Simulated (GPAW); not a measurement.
# The basis that the transmission of a carbon nanotube (4, 4); Cl on top of one C, which is raised by 0.35 Å needs

Wanted: the zero-bias transmission of a carbon nanotube (4, 4); Cl on top of one C, which is raised by 0.35 Å on a ladder of levels, with run times.

Calculated with GPAW 26.7.0; GPAW LCAO, PAW setups; Landauer transmission from Green's functions with principal layers (ASE), zero bias.

This is a report of a sequence of runs, with most program output left out.

## 1. Starting point

The cell holds 193 atoms: 192 C and 1 Cl. Cell: a = 13.424 Å, b = 13.424 Å, c = 29.514 Å, α = 90.0°, β = 90.0°, γ = 90.0°. Regions: left lead, 80 atoms (80 C); channel, 33 atoms (32 C and 1 Cl); right lead, 80 atoms (80 C). Vacuum lies along a and b. The structure is stacked along c, and the current runs across the ab planes.

## 2. GPAW, szp

One radial function a shell plus polarisation makes the matrices smaller; the question is what that costs.

File run.py:

```python
import json
import numpy as np
from ase import Atoms
from ase.transport.calculators import TransportCalculator
from gpaw import GPAW, FermiDirac
from gpaw.lcao.tools import get_lcao_hamiltonian
from scipy.linalg import eigh

# The junction with lead layers at both ends, along the third cell vector
device = Atoms(
    ['C', 'C', 'C', 'C', 'C', 'C', 'C', 'C', 'C', 'C', 'C', 'C', 'C', 'C', 'C', 'C', 'C', 'C', 'C', 'C', 'C', 'C', 'C', 'C', 'C', 'C', 'C', 'C', 'C', 'C', 'C', 'C', 'C', 'C', 'C', 'C', 'C', 'C', 'C', 'C', 'C', 'C', 'C', 'C', 'C', 'C', 'C', 'C', 'C', 'C', 'C', 'C', 'C', 'C', 'C', 'C', 'C', 'C', 'C', 'C', 'C', 'C', 'C', 'C', 'C', 'C', 'C', 'C', 'C', 'C', 'C', 'C', 'C', 'C', 'C', 'C', 'C', 'C', 'C', 'C', 'C', 'C', 'C', 'C', 'C', 'C', 'C', 'C', 'C', 'C', 'C', 'C', 'C', 'Cl', 'C', 'C', 'C', 'C', 'C', 'C', 'C', 'C', 'C', 'C', 'C', 'C', 'C', 'C', 'C', 'C', 'C', 'C', 'C', 'C', 'C', 'C', 'C', 'C', 'C', 'C', 'C', 'C', 'C', 'C', 'C', 'C', 'C', 'C', 'C', 'C', 'C', 'C', 'C', 'C', 'C', 'C', 'C', 'C', 'C', 'C', 'C', 'C', 'C', 'C', 'C', 'C', 'C', 'C', 'C', 'C', 'C', 'C', 'C', 'C', 'C', 'C', 'C', 'C', 'C', 'C', 'C', 'C', 'C', 'C', 'C', 'C', 'C', 'C', 'C', 'C', 'C', 'C', 'C', 'C', 'C', 'C', 'C', 'C', 'C', 'C', 'C', 'C', 'C', 'C', 'C', 'C', 'C', 'C', 'C', 'C', 'C', 'C', 'C'],
    positions=[
        [4.00000, 6.71200, 0.61488],
        [4.36334, 5.35600, 0.61488],
        [5.35600, 9.06066, 0.61488],
        [6.71200, 9.42400, 0.61488],
        [6.71200, 4.00000, 0.61488],
        [8.06800, 4.36334, 0.61488],
        [9.06066, 8.06800, 0.61488],
        [9.42400, 6.71200, 0.61488],
        [4.09241, 7.41392, 1.84463],
        [4.79433, 8.62967, 1.84463],
        [4.79433, 4.79433, 1.84463],
        [6.01008, 4.09241, 1.84463],
        [7.41392, 9.33159, 1.84463],
        [8.62967, 8.62967, 1.84463],
        [8.62967, 4.79433, 1.84463],
        [9.33159, 6.01008, 1.84463],
        [4.00000, 6.71200, 3.07439],
        [4.36334, 5.35600, 3.07439],
        [5.35600, 9.06066, 3.07439],
        [6.71200, 9.42400, 3.07439],
        [6.71200, 4.00000, 3.07439],
        [8.06800, 4.36334, 3.07439],
        [9.06066, 8.06800, 3.07439],
        [9.42400, 6.71200, 3.07439],
        [4.09241, 7.41392, 4.30415],
        [4.79433, 8.62967, 4.30415],
        [4.79433, 4.79433, 4.30415],
        [6.01008, 4.09241, 4.30415],
        [7.41392, 9.33159, 4.30415],
        [8.62967, 8.62967, 4.30415],
[... 157 atom lines left out ...]
        [4.79433, 4.79433, 28.89927],
        [6.01008, 4.09241, 28.89927],
        [7.41392, 9.33159, 28.89927],
        [8.62967, 8.62967, 28.89927],
        [8.62967, 4.79433, 28.89927],
        [9.33159, 6.01008, 28.89927]],
    cell=[[13.424, 0.0, 0.0], [0.0, 13.424, 0.0], [0.0, 0.0, 29.51415]],
    pbc=True,
    magmoms=[0.0, 0.0, 0.0, 0.0, 0.0, 0.0, 0.0, 0.0, 0.0, 0.0, 0.0, 0.0, 0.0, 0.0, 0.0, 0.0, 0.0, 0.0, 0.0, 0.0, 0.0, 0.0, 0.0, 0.0, 0.0, 0.0, 0.0, 0.0, 0.0, 0.0, 0.0, 0.0, 0.0, 0.0, 0.0, 0.0, 0.0, 0.0, 0.0, 0.0, 0.0, 0.0, 0.0, 0.0, 0.0, 0.0, 0.0, 0.0, 0.0, 0.0, 0.0, 0.0, 0.0, 0.0, 0.0, 0.0, 0.0, 0.0, 0.0, 0.0, 0.0, 0.0, 0.0, 0.0, 0.0, 0.0, 0.0, 0.0, 0.0, 0.0, 0.0, 0.0, 0.0, 0.0, 0.0, 0.0, 0.0, 0.0, 0.0, 0.0, 0.0, 0.0, 0.0, 0.0, 0.0, 0.0, 0.5, 0.0, 0.0, 0.0, 0.0, 0.0, 0.0, 0.0, 0.0, 0.0, 0.0, 0.0, 0.0, 0.0, 0.5, 0.0, 0.0, 0.0, 0.0, 0.0, 0.0, 0.0, 0.0, 0.0, 0.0, 0.0, 0.5, 0.0, 0.0, 0.0, 0.0, 0.0, 0.0, 0.0, 0.0, 0.0, 0.0, 0.0, 0.0, 0.0, 0.0, 0.0, 0.0, 0.0, 0.0, 0.0, 0.0, 0.0, 0.0, 0.0, 0.0, 0.0, 0.0, 0.0, 0.0, 0.0, 0.0, 0.0, 0.0, 0.0, 0.0, 0.0, 0.0, 0.0, 0.0, 0.0, 0.0, 0.0, 0.0, 0.0, 0.0, 0.0, 0.0, 0.0, 0.0, 0.0, 0.0, 0.0, 0.0, 0.0, 0.0, 0.0, 0.0, 0.0, 0.0, 0.0, 0.0, 0.0, 0.0, 0.0, 0.0, 0.0, 0.0, 0.0, 0.0, 0.0, 0.0, 0.0, 0.0, 0.0, 0.0, 0.0, 0.0, 0.0, 0.0, 0.0, 0.0])

# One principal layer of the lead: the first 48 atoms of the device
lead = Atoms(
    ['C', 'C', 'C', 'C', 'C', 'C', 'C', 'C', 'C', 'C', 'C', 'C', 'C', 'C', 'C', 'C', 'C', 'C', 'C', 'C', 'C', 'C', 'C', 'C', 'C', 'C', 'C', 'C', 'C', 'C', 'C', 'C', 'C', 'C', 'C', 'C', 'C', 'C', 'C', 'C', 'C', 'C', 'C', 'C', 'C', 'C', 'C', 'C'],
    positions=[
        [4.00000, 6.71200, 0.61488],
        [4.36334, 5.35600, 0.61488],
        [5.35600, 9.06066, 0.61488],
        [6.71200, 9.42400, 0.61488],
        [6.71200, 4.00000, 0.61488],
        [8.06800, 4.36334, 0.61488],
        [9.06066, 8.06800, 0.61488],
        [9.42400, 6.71200, 0.61488],
        [4.09241, 7.41392, 1.84463],
        [4.79433, 8.62967, 1.84463],
        [4.79433, 4.79433, 1.84463],
        [6.01008, 4.09241, 1.84463],
        [7.41392, 9.33159, 1.84463],
        [8.62967, 8.62967, 1.84463],
        [8.62967, 4.79433, 1.84463],
        [9.33159, 6.01008, 1.84463],
        [4.00000, 6.71200, 3.07439],
        [4.36334, 5.35600, 3.07439],
        [5.35600, 9.06066, 3.07439],
        [6.71200, 9.42400, 3.07439],
        [6.71200, 4.00000, 3.07439],
        [8.06800, 4.36334, 3.07439],
        [9.06066, 8.06800, 3.07439],
        [9.42400, 6.71200, 3.07439],
        [4.09241, 7.41392, 4.30415],
        [4.79433, 8.62967, 4.30415],
        [4.79433, 4.79433, 4.30415],
        [6.01008, 4.09241, 4.30415],
        [7.41392, 9.33159, 4.30415],
        [8.62967, 8.62967, 4.30415],
        [8.62967, 4.79433, 4.30415],
        [9.33159, 6.01008, 4.30415],
        [4.00000, 6.71200, 5.53390],
        [4.36334, 5.35600, 5.53390],
        [5.35600, 9.06066, 5.53390],
        [6.71200, 9.42400, 5.53390],
        [6.71200, 4.00000, 5.53390],
        [8.06800, 4.36334, 5.53390],
        [9.06066, 8.06800, 5.53390],
        [9.42400, 6.71200, 5.53390],
        [4.09241, 7.41392, 6.76366],
        [4.79433, 8.62967, 6.76366],
        [4.79433, 4.79433, 6.76366],
        [6.01008, 4.09241, 6.76366],
        [7.41392, 9.33159, 6.76366],
        [8.62967, 8.62967, 6.76366],
        [8.62967, 4.79433, 6.76366],
        [9.33159, 6.01008, 6.76366]],
    cell=[[13.424, 0.0, 0.0], [0.0, 13.424, 0.0], [0.0, 0.0, 7.37854]],
    pbc=True,
    magmoms=[0.0, 0.0, 0.0, 0.0, 0.0, 0.0, 0.0, 0.0, 0.0, 0.0, 0.0, 0.0, 0.0, 0.0, 0.0, 0.0, 0.0, 0.0, 0.0, 0.0, 0.0, 0.0, 0.0, 0.0, 0.0, 0.0, 0.0, 0.0, 0.0, 0.0, 0.0, 0.0, 0.0, 0.0, 0.0, 0.0, 0.0, 0.0, 0.0, 0.0, 0.0, 0.0, 0.0, 0.0, 0.0, 0.0, 0.0, 0.0])

settings = dict(mode='lcao', basis='szp(dzp)', xc='PBE', h=0.2,
                occupations=FermiDirac(0.1), maxiter=250,
                mixer=dict(beta=0.05, nmaxold=8, weight=100.0),
                convergence=dict(density=0.0001))
energies = np.arange(-2, 2 + 1e-9, 0.05)
eta = 0.0001
n1, n2 = 1, 1
# k and -k transmit alike, so half of the mesh across the current serves
mesh = [(i, j) for i in range(n1) for j in range(n2) if (i, j) <= (-i % n1, -j % n2)]
weights = np.array([1 if (i, j) == (-i % n1, -j % n2) else 2 for i, j in mesh]) / (n1 * n2)


def ground_state(atoms, size, txt):
    atoms.calc = GPAW(kpts={'size': size, 'gamma': True}, symmetry={'tolerance': 1e-3}, txt=txt, **settings)
    atoms.get_potential_energy()
    return atoms.calc.get_fermi_level()


def blocks(atoms, fermi, points, nz, cells):
    """H - E_F S and S between cell 0 and the cells above it, at each point across the current."""
    kz = np.arange(nz) / nz
    calc = atoms.calc.fixed_density(kpts=[(*k, z) for k in points for z in kz], symmetry='off', txt=None)
    H, S = get_lcao_hamiltonian(calc)
    H = (H - fermi * S).reshape(len(H), len(points), nz, *S.shape[1:])
    S = S.reshape(H.shape[1:])
    phases = [np.exp(-2j * np.pi * kz * R) / nz for R in cells]
    return [(np.einsum('skzij,z->ksij', H, p), np.einsum('kzij,z->kij', S, p)) for p in phases]


def pair(a, b):
    return np.block([[a, b], [b.T.conj(), a]])


def count_channels(h, s, cells, nk=240):
    """Half the number of times that the lead's bands cross each energy, unfolded to its shortest repeat."""
    b = len(h) // cells
    bands = []
    for k in (np.arange(nk + 1) + 0.5) / nk:
        hk, sk = h[:b, :b].copy(), s[:b, :b].copy()
        for R in range(1, cells):
            phase, block = np.exp(2j * np.pi * k * R), slice(R * b, (R + 1) * b)
            hk += h[:b, block] * phase + (h[:b, block] * phase).T.conj()
            sk += s[:b, block] * phase + (s[:b, block] * phase).T.conj()
        w, u = eigh(sk)
        x = u[:, w > 1e-5] / w[w > 1e-5]**0.5  # drop near-dependent combinations
        bands.append(np.r_[eigh(x.T.conj() @ hk @ x, eigvals_only=True), [1e9] * (w <= 1e-5).sum()])
    below = np.array(bands)[:, :, None] < energies
    return (below[1:] != below[:-1]).sum((0, 1)) / 2


fermi_lead = ground_state(lead, (1, 1, 15), 'lead.txt')
fermi_device = ground_state(device, (1, 1, 3), 'device.txt')
T, channels, eigen, tail, misfit, shifts = [], [], [], 0.0, 0.0, []
for first in range(0, len(mesh), 1):
    points = [(i / n1, j / n2) for i, j in mesh[first:first + 1]]
    (H0k, S0k), (H1k, S1k), (H2k, _) = blocks(lead, fermi_lead, points, 5, range(3))
    [(Hk, Sk)] = blocks(device, fermi_device, points, 2, [0])
    tail = max(tail, abs(H2k).max())
    for H0, S0, H1, S1, H, S in zip(H0k, S0k, H1k, S1k, Hk, Sk):
        n = len(S0)
        # Shift the lead onto the potential of the device's first layer
        shift = ((H[:, 0, 0] - H0[:, 0, 0]) / S0[0, 0]).real.mean()
        shifts.append(shift)
        misfit = max(misfit, abs(H[:, :n, :n] - H0 - shift * S0).max())
        Tk, Ck, Ek = [], [], []
        for s in range(len(H)):
            t = s % len(H0)  # a lead without moments serves both spins
            h1, s1 = pair(H0[t] + shift * S0, H1[t] + shift * S1), pair(S0, S1)
            leads = dict(h1=h1, s1=s1, energies=energies, eta=eta, eta1=eta, eta2=eta)
            calc = TransportCalculator(h=H[s], s=S, eigenchannels=3, **leads)
            Tk.append(calc.get_transmission())
            Ek.append(np.sort(calc.eigenchannels_ne, axis=0)[::-1])
            Ck.append(count_channels(h1, s1, 6))
        T.append(Tk)
        channels.append(Ck)
        eigen.append(Ek)
T, channels = np.array(T), np.array(channels)
mean, open_channels = np.einsum('kse,k->se', T, weights), np.einsum('kse,k->se', channels, weights)

print(f'basis functions: device {len(S)}, principal layer {n}')
print(f'Fermi level: lead {fermi_lead:.4f} eV, device {fermi_device:.4f} eV; lead shifted by {np.mean(shifts):.4f} eV')
print(f'largest coupling past the next layer {tail:.2e} eV, largest misfit of the first layer {misfit:.3f} eV')
print('  E-E_F (eV)   ' + 'T up        T down      channels up  channels down')
for e, t, c in zip(energies, mean.T, open_channels.T):
    print(f'{e:10.3f}  ', *[f'{x:11.4e}' for x in t], *[f'{x:9.4f}' for x in c])

kT = 8.617333e-5 * 200
fine = np.linspace(energies[0], energies[-1], 4001)
both = np.exp(np.interp(fine, energies, np.log(np.maximum(mean.sum(0) * 2 / len(mean), 1e-30))))
fermi = lambda mu: 1 / (1 + np.exp(np.clip((fine - mu) / kT, -200, 200)))
slope = fermi(0) * (1 - fermi(0)) / kT
G = np.trapezoid(both * slope, fine) / 2
seebeck = -np.trapezoid(both * slope * fine, fine) / (2 * G * 200) * 1e6
print(f'conductance at 200 K: {G:.5g} G0 a cell; thermopower {seebeck:.4g} uV/K')
bias = [0.1, 0.2, 0.5, 1.0, 1.5, 2.0]
current = [38.74 * np.trapezoid(both * (fermi(V / 2) - fermi(-V / 2)), fine) for V in bias]
for V, I in zip(bias, current):
    print(f'current from the zero-bias T(E) at {V} V: {I:.5g} uA')
zero = abs(energies).argmin()
json.dump(dict(energies=energies.tolist(), T=mean.tolist(), channels=open_channels.tolist(), G=G, seebeck=seebeck,
               bias=bias, current=current, tail=tail, misfit=misfit, shift=np.mean(shifts), n_device=len(S), n_lead=n,
               fermi=[fermi_lead, fermi_device], energy=device.get_potential_energy(),
               moments=device.get_magnetic_moments().tolist(), mesh=mesh, weights=weights.tolist(),
               T_k=T[:, :, zero].tolist(), eigen=np.array(eigen[0]).tolist()), open('result.json', 'w'))
```

The run is started by

```
$ OMP_NUM_THREADS=1 OPENBLAS_NUM_THREADS=1 python run.py
```

Elapsed: 77 min, on 1 thread of Arm Neoverse V1, shared host; peak memory 4.3 GiB.

This step gave:

| Item | Value |
| --- | --- |
| conductance | 1.371 G₀ |
| thermopower | -4.594 μV/K |
| largest coupling past the next principal layer | 4.11e-15 eV |
| largest misfit of the first principal layer | 0.03166 eV |
| shift that aligns the lead | 0.007813 eV |
| basis functions of the junction | 1737 |
| basis functions of a principal layer | 432 |
| transmission at the Fermi level, spin up | 1.371 |
| transmission at the Fermi level, spin down | 1.373 |

Each spin. Table of transmission, zone mean by energy, zero at the Fermi level:

| energy (eV) | T, spin up | T, spin down |
| --- | --- | --- |
| -2.000 | 3.98 | 3.98 |
| -1.800 | 3.69 | 3.69 |
| -1.600 | 1.69 | 1.68 |
| -1.400 | 1.67 | 1.67 |
| -1.350 | 1.71 | 1.71 |
| -1.200 | 0.827 | 0.828 |
| -1.000 | 1.21 | 1.21 |
| -0.800 | 1.16 | 1.16 |
| -0.600 | 1.05 | 1.05 |
| -0.400 | 0.995 | 0.995 |
| -0.200 | 1.12 | 1.12 |
| 0.000 | 1.37 | 1.37 |
| 0.200 | 1.60 | 1.60 |
| 0.400 | 1.73 | 1.73 |
| 0.600 | 1.84 | 1.84 |
| 0.800 | 1.90 | 1.90 |
| 1.000 | 2.97 | 2.97 |
| 1.200 | 5.36 | 5.36 |
| 1.400 | 6.59 | 6.59 |
| 1.550 | 6.74 | 6.74 |
| 1.600 | 6.19 | 6.19 |
| 1.800 | 5.89 | 5.89 |
| 2.000 | 5.93 | 5.93 |

Not self-consistent under bias; the bias window is split evenly. The current through one cell, from the zero-bias transmission by bias:

| bias (V) | current through one cell, from the zero-bias transmission (μA) |
| --- | --- |
| 0.100 | 10.6 |
| 0.200 | 21.2 |
| 0.500 | 52.9 |
| 1.000 | 106 |
| 1.500 | 162 |
| 2.000 | 225 |

The transmission of the three most open eigenchannels by energy, zero at the Fermi level:

| energy (eV) | channel 1 up | channel 2 up | channel 3 up | channel 1 down | channel 2 down | channel 3 down |
| --- | --- | --- | --- | --- | --- | --- |
| -2.000 | 0.999 | 0.996 | 0.986 | 0.999 | 0.996 | 0.986 |
| -1.800 | 0.998 | 0.963 | 0.867 | 0.998 | 0.963 | 0.867 |
| -1.600 | 0.973 | 0.714 | 3.5e-10 | 0.973 | 0.711 | 3.5e-10 |
| -1.400 | 0.996 | 0.674 | 2.5e-12 | 0.996 | 0.673 | 2.5e-12 |
| -1.200 | 0.818 | 0.00951 | 1.3e-10 | 0.819 | 0.00923 | 1.3e-10 |
| -1.000 | 0.979 | 0.232 | 0 | 0.979 | 0.231 | 0 |
| -0.800 | 0.989 | 0.169 | 0 | 0.989 | 0.168 | 0 |
| -0.600 | 0.992 | 0.0554 | 0 | 0.992 | 0.0546 | 0 |
| -0.400 | 0.994 | 0.00128 | 4.5e-12 | 0.994 | 0.00143 | 4.0e-12 |
| -0.200 | 0.995 | 0.124 | 0 | 0.995 | 0.125 | 0 |
| 0.000 | 0.995 | 0.376 | 0 | 0.996 | 0.377 | 0 |
| 0.200 | 0.996 | 0.604 | 0 | 0.996 | 0.604 | 0 |
| 0.400 | 0.995 | 0.736 | 0 | 0.995 | 0.735 | 0 |
| 0.600 | 0.997 | 0.844 | 1.7e-12 | 0.997 | 0.844 | 1.7e-12 |
| 0.800 | 0.997 | 0.902 | 1.2e-10 | 0.997 | 0.902 | 1.2e-10 |
| 1.000 | 0.999 | 0.968 | 0.651 | 0.999 | 0.968 | 0.651 |
| 1.200 | 0.998 | 0.992 | 0.989 | 0.998 | 0.992 | 0.989 |
| 1.400 | 0.998 | 0.997 | 0.995 | 0.998 | 0.997 | 0.995 |
| 1.600 | 0.998 | 0.997 | 0.996 | 0.998 | 0.997 | 0.996 |
| 1.800 | 0.998 | 0.998 | 0.998 | 0.998 | 0.998 | 0.998 |
| 2.000 | 0.999 | 0.998 | 0.998 | 0.999 | 0.998 | 0.998 |

Couplings past the next layer reach 4.1e-15 eV, small enough to drop; the matrix elements of the cell's first layer differ from the bulk lead's by up to 0.032 eV. That layer keeps its own values in the calculation, and only beyond it is the lead taken as perfect.

## 3. Minimal basis, basis sz(dzp)

One function for each valence shell of the setup, as for a first survey of a large system.

Edit run.py of step 2 so:

```diff
@@ -109,3 +109,3 @@
 
-settings = dict(mode='lcao', basis='szp(dzp)', xc='PBE', h=0.2,
+settings = dict(mode='lcao', basis='sz(dzp)', xc='PBE', h=0.2,
                 occupations=FermiDirac(0.1), maxiter=250,
```

Run time: 11 min. Hardware: 1 thread; peak memory 2.8 GiB.

This step gave:

```
conductance                                    : 1.248 G₀
thermopower                                    : -4.702 μV/K
largest coupling past the next principal layer : 4.71e-15 eV
largest misfit of the first principal layer    : 0.02220 eV
shift that aligns the lead                     : 9.88e-4 eV
basis functions of the junction                : 772
basis functions of a principal layer           : 192
transmission at the Fermi level, spin up       : 1.249
transmission at the Fermi level, spin down     : 1.251
```

Each spin. Table of transmission, zone mean by energy, zero at the Fermi level:

| energy (eV) | T, spin up | T, spin down |
| --- | --- | --- |
| -2.00 | 3.96 | 3.96 |
| -1.90 | 3.89 | 3.89 |
| -1.80 | 2.57 | 2.56 |
| -1.70 | 1.78 | 1.78 |
| -1.65 | 1.80 | 1.80 |
| -1.55 | 1.74 | 1.74 |
| -1.45 | 1.71 | 1.71 |
| -1.35 | 1.69 | 1.69 |
| -1.25 | 1.67 | 1.67 |
| -1.15 | 1.65 | 1.65 |
| -1.05 | 1.64 | 1.63 |
| -0.90 | 1.66 | 1.65 |
| -0.80 | 1.08 | 1.08 |
| -0.70 | 0.952 | 0.952 |
| -0.60 | 1.02 | 1.02 |
| -0.50 | 1.01 | 1.01 |
| -0.40 | 0.994 | 0.994 |
| -0.25 | 1.01 | 1.02 |
| -0.15 | 1.08 | 1.08 |
| -0.05 | 1.19 | 1.19 |
| 0.00 | 1.25 | 1.25 |
| 0.05 | 1.31 | 1.31 |
| 0.15 | 1.43 | 1.43 |
| 0.25 | 1.53 | 1.53 |
| 0.40 | 1.65 | 1.65 |
| 0.50 | 1.72 | 1.72 |
| 0.60 | 1.77 | 1.77 |
| 0.70 | 1.81 | 1.81 |
| 0.80 | 1.84 | 1.84 |
| 0.90 | 1.86 | 1.86 |
| 1.05 | 1.89 | 1.89 |
| 1.15 | 1.91 | 1.91 |
| 1.25 | 1.92 | 1.92 |
| 1.35 | 1.94 | 1.94 |
| 1.45 | 5.97 | 5.97 |
| 1.55 | 6.45 | 6.45 |
| 1.65 | 6.59 | 6.59 |
| 1.70 | 6.30 | 6.30 |
| 1.80 | 6.32 | 6.32 |
| 1.90 | 5.90 | 5.90 |
| 2.00 | 5.89 | 5.89 |

Not self-consistent under bias; the bias window is split evenly. The current through one cell, from the zero-bias transmission by bias:

| bias (V) | current through one cell, from the zero-bias transmission (μA) |
| --- | --- |
| 0.100 | 9.67 |
| 0.200 | 19.3 |
| 0.500 | 48.6 |
| 1.000 | 99.6 |
| 1.500 | 154 |
| 2.000 | 218 |

Table of transmission of the three most open eigenchannels by energy, zero at the Fermi level:

| energy (eV) | channel 1 up | channel 2 up | channel 3 up | channel 1 down | channel 2 down | channel 3 down |
| --- | --- | --- | --- | --- | --- | --- |
| -2.000 | 0.999 | 0.992 | 0.985 | 0.999 | 0.992 | 0.985 |
| -1.800 | 0.999 | 0.592 | 0.513 | 0.999 | 0.590 | 0.515 |
| -1.600 | 0.986 | 0.778 | 5.6e-11 | 0.986 | 0.776 | 5.6e-11 |
| -1.400 | 0.996 | 0.701 | 0 | 0.996 | 0.700 | 0 |
| -1.200 | 0.998 | 0.659 | 0 | 0.998 | 0.657 | 0 |
| -1.000 | 0.998 | 0.637 | 0 | 0.998 | 0.635 | 0 |
| -0.800 | 0.978 | 0.0978 | 0 | 0.978 | 0.102 | 0 |
| -0.600 | 0.980 | 0.0432 | 0 | 0.980 | 0.0424 | 0 |
| -0.400 | 0.990 | 0.00388 | 0 | 0.991 | 0.00357 | 0 |
| -0.200 | 0.993 | 0.0490 | 0 | 0.994 | 0.0502 | 0 |
| 0.000 | 0.995 | 0.254 | 0 | 0.995 | 0.256 | 0 |
| 0.200 | 0.996 | 0.485 | 0 | 0.996 | 0.486 | 0 |
| 0.400 | 0.996 | 0.658 | 0 | 0.996 | 0.658 | 0 |
| 0.600 | 0.996 | 0.770 | 0 | 0.996 | 0.770 | 0 |
| 0.800 | 0.997 | 0.839 | 0 | 0.997 | 0.839 | 0 |
| 1.000 | 0.998 | 0.885 | 1.5e-12 | 0.998 | 0.885 | 1.5e-12 |
| 1.200 | 0.998 | 0.916 | 7.7e-11 | 0.998 | 0.917 | 7.7e-11 |
| 1.400 | 0.998 | 0.976 | 0.923 | 0.998 | 0.976 | 0.921 |
| 1.600 | 0.998 | 0.997 | 0.993 | 0.998 | 0.997 | 0.993 |
| 1.800 | 0.998 | 0.997 | 0.997 | 0.998 | 0.997 | 0.997 |
| 2.000 | 0.998 | 0.998 | 0.998 | 0.998 | 0.998 | 0.998 |

For the conductance, step 2 gave 1.37 G₀; this run, with basis sz(dzp), gives 1.25 G₀ (-9 %).

[end of part 1 of 2]

[Logs are printed without paths, hosts, clocks, repeated set-up lines and the standing remarks that a program may print on its own settings, such as how far it seeks lower states.]

[Hosts, paths, dates, database ids (printed as entryN), source tags and the programs' standing remarks are cut or masked in the printed files.]
